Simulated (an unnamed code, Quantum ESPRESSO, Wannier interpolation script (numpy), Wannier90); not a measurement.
# 1T MoBr2 monolayer in the unnamed code and in Quantum ESPRESSO with Wannier90, part 2 of 3

Aim: run one cell of 1T MoBr2 monolayer through two programs and see how far the Hall conductivities agree.

unnamed code, and Quantum ESPRESSO with Wannier90; PBE, plane waves, spinors with spin–orbit coupling; Wannier interpolation.

So far. Step 4 (The state with spin–orbit coupling, the unnamed code): The run ends ferromagnetic, in the typed pattern. Step 5 (Topological invariants): The lowest 28 bands and the next ones touch, or come too close for this mesh to tell, so no index of the whole zone is read.

## 7. Sums over the zone

Level of this step: Wannier interpolation of PBE plane-wave DFT on spinors with spin-orbit coupling, norm-conserving fully relativistic potentials; rigid bands, intrinsic parts; majority spin along the axis (Wannier interpolation script (numpy)).

Now the model is summed over the zone. Several meshes show the convergence; the finer ones use the symmetry of the state to skip equivalent points.

A script picks the subspace from the projections, lowers the spread by a short descent, and takes spin and orbital operators from the orthonormalised projections. Pairs of states closer than 0.02 eV are damped in the spin and orbital sums (the key broadening serves the optics alone). Meshes are rounded to multiples of the Wannier mesh, and the results are averaged over the point group, which imposes its zeros and equalities. The tops of the windows are set anew from the energies on the Wannier mesh. The cell holds 16.2 Å along the normal, vacuum included. Logs give S/cm of that cell; tables and results give the sheet's conductance, and components with a current or field along the normal have no meaning. The axis is that of the majority spin, which the programs print as a positive magnetization.

berry.in

```
seed = w
model = projections
fermi_energy = 1.26685
temperature = 100
threads = 4
electrons = 20
moments = 0.000 -0.000 1.380  0.000 -0.000 0.044  0.000 -0.000 0.044
meshes = 52 52 1  108 108 1  164 164 1
reduce_mesh = true
outer_window = -16.36 11.39
frozen_window = -16.36 3.41
subspace_iterations = 15
spread_steps = 150
start = atomic
broadening = 0.1
plane = -0.5 -0.5 -0.0  1 0 0  0 1 0
plane_points = 61
node_window = 0.2
node_mesh = 14
tight_binding_limit = true
bands_file = bands.tsv
path = 0 0 0  0.5 -0 0  0.33333333 0.33333333 0  0 0 0
check_window = 1.5
```

On the command line:

```bash
$ python berry.py berry.in
```

The log of the run:

```text
Wannier interpolation of Berry-phase quantities

 bands 62, functions 28, k-points 16 (4 4 1), neighbours 8
 states in the outer window: 48 to 53; frozen: 25 to 27
 subspace: Omega_I = 35.6272 A^2 after 15 iterations; least singular value of the projections 3.68e-01; spread descent 150 steps; share on the trial orbitals 0.9880
 total spread 41.1770 A^2
   n      centre (A)                     spread (A^2)
   1   -0.0001    0.0000    8.0800     3.6034
   2    0.0000    0.0000    8.0800     3.0728
   3   -0.0001    0.0000    8.0800     1.3925
   4    0.0000    0.0000    8.0800     1.7829
   5    0.0001    0.0000    8.0800     1.4298
   6    0.0000    0.0000    8.0800     1.5398
[...]
sums are averaged over 12 operations of the point group (6 with time reversal)
 Fermi level of the model for 20 electrons at 100 K: 1.2777 eV (+11 meV from the typed one)

 bands on the path within 1.5 eV of the Fermi level: miss against the run's own, r.m.s. 16.8 meV, largest 85 meV (669 levels)
 model ready after 3 s

 anomalous Hall conductivity at the Fermi level (S/cm)
   mesh            T = 0: yz          zx          xy    |  T: yz          zx          xy       seconds   points summed
   52   52    1          0.0         0.0        75.2  |         0.0         0.0        75.3       0.9      2704
  108  108    1          0.0         0.0        78.7  |         0.0         0.0        79.6       0.5      1200
  164  164    1          0.0         0.0        76.5  |         0.0         0.0        80.5       1.1      2576
 mesh 52 52 1: spin Hall z:xy x:yz y:zx      32.6      -2.0      -1.3; orbital    -569.1    -107.7     518.3; Nernst   0.000   0.000   0.270
 mesh 108 108 1: spin Hall z:xy x:yz y:zx      34.5      -2.0      -1.2; orbital    -580.9    -107.6     535.7; Nernst   0.000   0.000   0.279
 mesh 164 164 1: spin Hall z:xy x:yz y:zx      34.9      -2.0      -1.1; orbital    -584.2    -107.6     539.7; Nernst   0.000   0.000   0.276
 without the off-diagonal position elements, mesh 108 108 1, at T:         0.0         0.0        79.9
 largest part removed by the averaging on the shifted mesh 52 52 1 (noise of model and mesh): ahc 0, shc 2, ohc 7

 at the Fermi level, T = 100 K: states below 20.000, density of states 1.037 /eV a cell
 anomalous Nernst conductivity yz zx xy (A/(m K)):     0.000     0.000     0.276
 plasma energies xx yy zz (eV):    1.940    1.940    0.000
 spin moment of the model (muB):    0.000    0.000    1.993
 orbital moment about the atoms (muB):   0.0000   0.0000   0.0170
 spin Hall conductivity ((hbar/e) S/cm); rows current, columns field
   x        -0.3        0.0        0.0
             0.0        0.3       -2.0
             0.0        1.1        0.0
   y         0.0        0.3        2.0
             0.3        0.0        0.0
            -1.1        0.0        0.0
   z         0.0       34.9        0.0
           -34.9        0.0        0.0
             0.0        0.0        0.0
 orbital (atom-centred) Hall conductivity ((hbar/e) S/cm); rows current, columns field
   x      -149.3        0.0        0.0
             0.0      149.3     -107.6
             0.0     -539.7        0.0
   y         0.0      149.3      107.6
           149.3        0.0        0.0
           539.7        0.0        0.0
   z         0.0     -584.2        0.0
           584.2        0.0        0.0
             0.0        0.0        0.0
[...]
curvature map on 61 x 61 points: largest |Omega| x y z (A^2)        0.4        0.4      113.4

 touching points of neighbouring bands within 0.2 eV: 0 found (0 s; the search isn't exhaustive)
    k (fractional)              lower band  E-EF (eV)  Chern number

 done after 8 s
```

It took 8.2 s on 4 threads of Arm Neoverse V2, shared host; peak memory 0.14 GiB; 17 s of CPU time.

The model follows the run's bands within 1.5 eV of the Fermi energy to 17 meV r.m.s. and 85 meV at worst, inside the 50 and 400 meV that were set as limits.

On the meshes from coarse to fine the Hall conductance at 100 K reads 0.314, 0.332 and 0.336 e²/h. The last step changes it by about 1 %, so at the Fermi energy the sum has settled for this model.

On the meshes from coarse to fine the spin Hall component z:xy at 100 K reads 0.136, 0.144 and 0.146 (hbar/e) e²/h. The last step changes it by about 1 %, so at the Fermi energy the sum has settled for this model.

T = 100 K, mesh [164, 164, 1]. Table of anomalous Hall conductivity, xy by shift of the Fermi energy, zero at the neutral filling:

```
shift of the Fermi energy (eV)  anomalous Hall conductivity, xy (e²/h)
                         -1.50                                  -0.876
                         -1.40                                  -0.208
                         -1.35                                  -0.016
                         -1.25                                   0.076
                         -1.20                                   0.066
                         -1.10                                  -0.007
                         -1.00                                  -0.005
                         -0.95                                   0.023
                         -0.85                                   0.126
                         -0.75                                    0.42
                         -0.70                                   0.529
                         -0.60                                   0.468
                         -0.55                                   0.954
                         -0.45                                  -0.026
                         -0.35                                  -0.019
                         -0.30                                  -0.133
                         -0.20                                   0.167
                         -0.10                                    1.25
                         -0.05                                   0.666
                          0.00                                   0.336
                          0.05                                   0.156
                          0.10                                    0.05
                          0.20                                  -0.075
                          0.30                                  -0.163
                          0.35                                    -0.2
                          0.45                                  -0.219
                          0.55                                   0.002
                          0.60                                   -0.31
                          0.70                                  -0.662
                          0.75                                  -0.739
                          0.85                                  -0.553
                          0.95                                  -0.825
                          1.00                                  -0.277
                          1.10                                  -0.951
                          1.20                                   0.165
                          1.25                                   0.096
                          1.35                                    0.41
                          1.40                                   0.289
                          1.50                                   0.365
```

T = 100 K, mesh [164, 164, 1]. Spin Hall conductivity, z:xy against shift of the Fermi energy, zero at the neutral filling:

```
shift of the Fermi energy (eV)  spin Hall conductivity, z:xy ((hbar/e) e²/h)
                         -1.50                                         0.332
                         -1.35                                         0.007
                         -1.20                                        -0.036
                         -1.05                                         0.006
                         -0.95                                        -0.022
                         -0.80                                        -0.109
                         -0.65                                        -0.611
                         -0.50                                        -0.252
                         -0.35                                        -0.006
                         -0.20                                          0.06
                         -0.05                                           0.3
                          0.00                                         0.146
                          0.05                                         0.058
                          0.20                                        -0.052
                          0.35                                        -0.113
                          0.50                                        -0.071
                          0.65                                        -0.481
                          0.80                                        -0.575
                          0.95                                        -0.391
                          1.05                                        -0.213
                          1.20                                         0.065
                          1.35                                        -0.023
                          1.50                                        -0.091
```

## 8. SCF on spinors, Quantum ESPRESSO

The second program starts from the same cell and the same pattern of moments (typed as fractions of the valence charge, somewhat larger).

Starting order: parallel moments, majority spin along (0.00, 0.00, 1.00).

scf.in

```
&control
  calculation = 'scf', prefix = 'w', outdir = './tmp', pseudo_dir = './pseudo'
/
&system
  ibrav = 0, nat = 3, ntyp = 2
  ecutwfc = 68
  occupations = 'smearing', smearing = 'fd', degauss = 0.003675
  nbnd = 39
  noncolin = .true., lspinorb = .true.
  starting_magnetization(1) = 0.214, angle1(1) = 0.0000, angle2(1) = 0.0000
/
&electrons
  conv_thr = 1e-09, mixing_beta = 0.4, mixing_mode = 'plain', electron_maxstep = 100
/
CELL_PARAMETERS angstrom
 3.71796787 0.00000000 0.00000000
 -1.85898393 3.21985462 -0.00000000
 0.00000000 -0.00000000 16.16000000
ATOMIC_SPECIES
 Mo 1.0 Mo.upf
 Br 1.0 Br.upf
ATOMIC_POSITIONS crystal
 Mo -0.00000000 -0.00000000 0.50000000
 Br 0.33333333 0.66666667 0.59546719
 Br 0.66666667 0.33333333 0.40453281
K_POINTS automatic
 7 7 1 0 0 0
```

On the command line:

```bash
$ OMP_NUM_THREADS=1 mpirun -n 4 pw.x -nk 4 -in scf.in > scf.out
```

The log of the run:

```text
[excerpt: banner, timings and solver notes left out]
Program PWSCF v.7.5 starts
     bravais-lattice index     =            0
     lattice parameter (alat)  =       7.0259  a.u.
     unit-cell volume          =    1305.5089 (a.u.)^3
     number of atoms/cell      =            3
     number of atomic types    =            2
     number of electrons       =        28.00
     number of Kohn-Sham states=           39
[...]
Called by *egterg:
     Called by h_psi:
     General routines
     Parallel routines
=------------------------------------------------------------------------------=
   JOB DONE.
=------------------------------------------------------------------------------=
=------------------------------------------------------------------------------=
   JOB DONE.
=------------------------------------------------------------------------------=
[key lines of the parts left out:]
total magnetization       =     0.00     0.00     1.99 Bohr mag/cell
!    total energy              =    -203.49721439 Ry
the Fermi energy is     1.2672 ev
convergence has been achieved in  12 iterations
```

Numbers from this step:

```
Fermi energy           : 1.267 eV
magnetization          : 0, 0, 1.99 μB
absolute magnetization : 2.04 μB
```

The run ends ferromagnetic, in the typed pattern.

## 9. States on the Wannier mesh

This interface needs every point of a uniform mesh, without symmetry, and many empty states for the outer window.

nscf.in

```
&control
  calculation = 'nscf', prefix = 'w', outdir = './tmp', pseudo_dir = './pseudo', verbosity = 'low'
/
&system
  ibrav = 0, nat = 3, ntyp = 2
  ecutwfc = 68
  occupations = 'smearing', smearing = 'fd', degauss = 0.003675
  nbnd = 102
  noncolin = .true., lspinorb = .true.
  starting_magnetization(1) = 0.214, angle1(1) = 0.0000, angle2(1) = 0.0000
  nosym = .true., noinv = .true.
/
&electrons
  conv_thr = 1e-09, mixing_beta = 0.4, mixing_mode = 'plain', electron_maxstep = 100, diago_full_acc = .true.
/
CELL_PARAMETERS angstrom
 3.71796787 0.00000000 0.00000000
 -1.85898393 3.21985462 -0.00000000
 0.00000000 -0.00000000 16.16000000
ATOMIC_SPECIES
 Mo 1.0 Mo.upf
 Br 1.0 Br.upf
ATOMIC_POSITIONS crystal
 Mo -0.00000000 -0.00000000 0.50000000
 Br 0.33333333 0.66666667 0.59546719
 Br 0.66666667 0.33333333 0.40453281
K_POINTS crystal
16
 0.0000000000 0.0000000000 0.0000000000 0.06250000
 0.0000000000 0.2500000000 0.0000000000 0.06250000
 0.0000000000 0.5000000000 0.0000000000 0.06250000
 ... (the rest of the uniform mesh)
```

On the command line:

```bash
$ OMP_NUM_THREADS=1 mpirun -n 4 pw.x -nk 4 -in nscf.in > nscf.out
```

The log of the run:

```text
[excerpt: banner, timings and solver notes left out]
[banner, memory and clock lines left out]
     bravais-lattice index     =            0
     lattice parameter (alat)  =       7.0259  a.u.
     unit-cell volume          =    1305.5089 (a.u.)^3
     number of atoms/cell      =            3
     number of atomic types    =            2
     number of electrons       =        28.00
     number of Kohn-Sham states=          102
     kinetic-energy cutoff     =      68.0000  Ry
     charge density cutoff     =     272.0000  Ry
[...]
11.9240  11.9926  12.1280  12.2085  12.5799  12.6579  13.0075  13.1713
    14.1563  14.2481  14.6343  14.7474  14.8785  14.9910  15.3518  15.4805
    15.6773  15.7933  15.8443  15.9397  16.4771  16.5084  16.6182  16.6562
    16.9388  17.0247  17.7354  17.9016  18.4302  18.5746  18.6273  18.7615
    18.9799  19.0161  19.1982  19.2222  19.7961  19.8726
     the Fermi energy is     1.4173 ev
     (compare with:     1.2672 eV, computed in scf)
     XML data file, pseudopotentials, collected wavefunctions
```

## 10. The interface to Wannier90

Overlaps between neighbouring points give spreads and the position operator; the spin matrices serve the spin current.

pw2wan.in

```
&inputpp
  outdir = './tmp', prefix = 'w', seedname = 'w'
  write_mmn = .true., write_amn = .true., write_spn = .true., spn_formatted = .true.
/
```

On the command line:

```bash
$ OMP_NUM_THREADS=1 mpirun -n 4 pw2wannier90.x -in pw2wan.in > pw2wannier90.out
```

The log of the run:

```text
[excerpt: banner, timings and solver notes left out]
[banner, memory and clock lines left out]
     Reading nscf_save data
     ./tmp/w.save/
     IMPORTANT: XC functional enforced from input :
     Exchange-correlation= PBE
                           (   1   4   3   4   0   0   0)
     Any further DFT definition will be discarded
     Please, verify this is what you really want
     Reading collected, re-writing distributed wavefunctions
      Spin CASE ( non-collinear )
  Wannier mode is: standalone
  -----------------
  *** Reading nnkp
  -----------------
[...]
0.000000   -0.000000    2.173230  2  1  1    1.000000
[... cut ...]
  *** Compute  A projections
  Number of local k points =       16
  AMN calculated
  ---------------
  *** Compute  M
  ---------------
  Number of local k points =       16
  MMN calculated
  ------------------
  *** Compute  Spin
  ------------------
  Number of local k points =       16
  SPIN calculated
  *** Orbital terms are not computed
  *** SHC terms are not computed
  ----------------
  *** Write bands
  ----------------
  *** Plot info is not printed
  *** Parity info is not printed
  ------------
  *** Stop pp
  ------------
     Internal routines:
     Internal routines:
```

## 11. Wannier90

The subspace is chosen for smoothness across the zone with the frozen states kept; with no localisation steps the functions are the projections of the trial orbitals on that subspace.

w.win

```
num_wann = 28
num_bands = 94
exclude_bands = 1-8
dis_win_max = 18.63
dis_froz_max = 3.41
dis_num_iter = 100
dis_conv_tol = 1e-7
dis_mix_ratio = 0.8
num_iter = 0
conv_tol = 1e-6
conv_window = 4
num_print_cycles = 50
guiding_centres = true
spinors = true
spn_formatted = true
write_u_matrices = true
begin projections
f=-0.000000,-0.000000,0.500000:s;d
f=0.333333,0.666667,0.595467:s;p
f=0.666667,0.333333,0.404533:s;p
end projections
begin unit_cell_cart
ang
 3.71796787 0.00000000 0.00000000
 -1.85898393 3.21985462 -0.00000000
 0.00000000 -0.00000000 16.16000000
end unit_cell_cart
begin atoms_frac
Mo -0.00000000 -0.00000000 0.50000000
Br 0.33333333 0.66666667 0.59546719
Br 0.66666667 0.33333333 0.40453281
end atoms_frac
mp_grid = 4 4 1
begin kpoints
 0.0000000000 0.0000000000 0.0000000000
 0.0000000000 0.2500000000 0.0000000000
 0.0000000000 0.5000000000 0.0000000000
 ... (the rest of the uniform mesh)
end kpoints
```

On the command line:

```bash
$ OMP_NUM_THREADS=1 mpirun -n 4 wannier90.x w > wannier90.out
```

The log of the run:

```text
[excerpt: banners, tables of k-points and intermediate centres left out]
                                    SYSTEM
                                    ------
                              Lattice Vectors (Ang)
                    a_1     3.717968   0.000000   0.000000
                    a_2    -1.858984   3.219855  -0.000000
                    a_3     0.000000  -0.000000  16.160000
                   Unit Cell Volume:     193.45647  (Ang^3)
                        Reciprocal-Space Vectors (Ang^-1)
                    b_1     1.689951   0.975694   0.000000
[...]
 All done: wannier90 exiting
```

Numbers from this step:

* gauge-invariant spread: 34.43 Å²
* diagonal spread: 0.01901 Å²
* off-diagonal spread: 8.647 Å²
* total spread: 43.09 Å²

Interpolated by postw90 (geninterp) along a path through the zone, the model misses the run's bands near the Fermi energy by 17 meV r.m.s. (76 meV at most).

(Part 2 of 3 ends here.)

[Logs and program files are shortened in this print: banners, set-up blocks, solver, clock and traceback lines can be left out without a mark of their own.]

[Logs are printed without paths, hosts, clocks, repeated set-up lines and the standing remarks that a program may print on its own settings, such as how far it seeks lower states.]

[Hosts, paths, dates, database ids (printed as entryN), source tags and the programs' standing remarks are cut or masked in the printed files.]

[Where a cell is said to come from a database of computed structures, the database is the Materials Project.]

[Lattice constants of own cells that a recipe calls measured were typed without a cited source.]
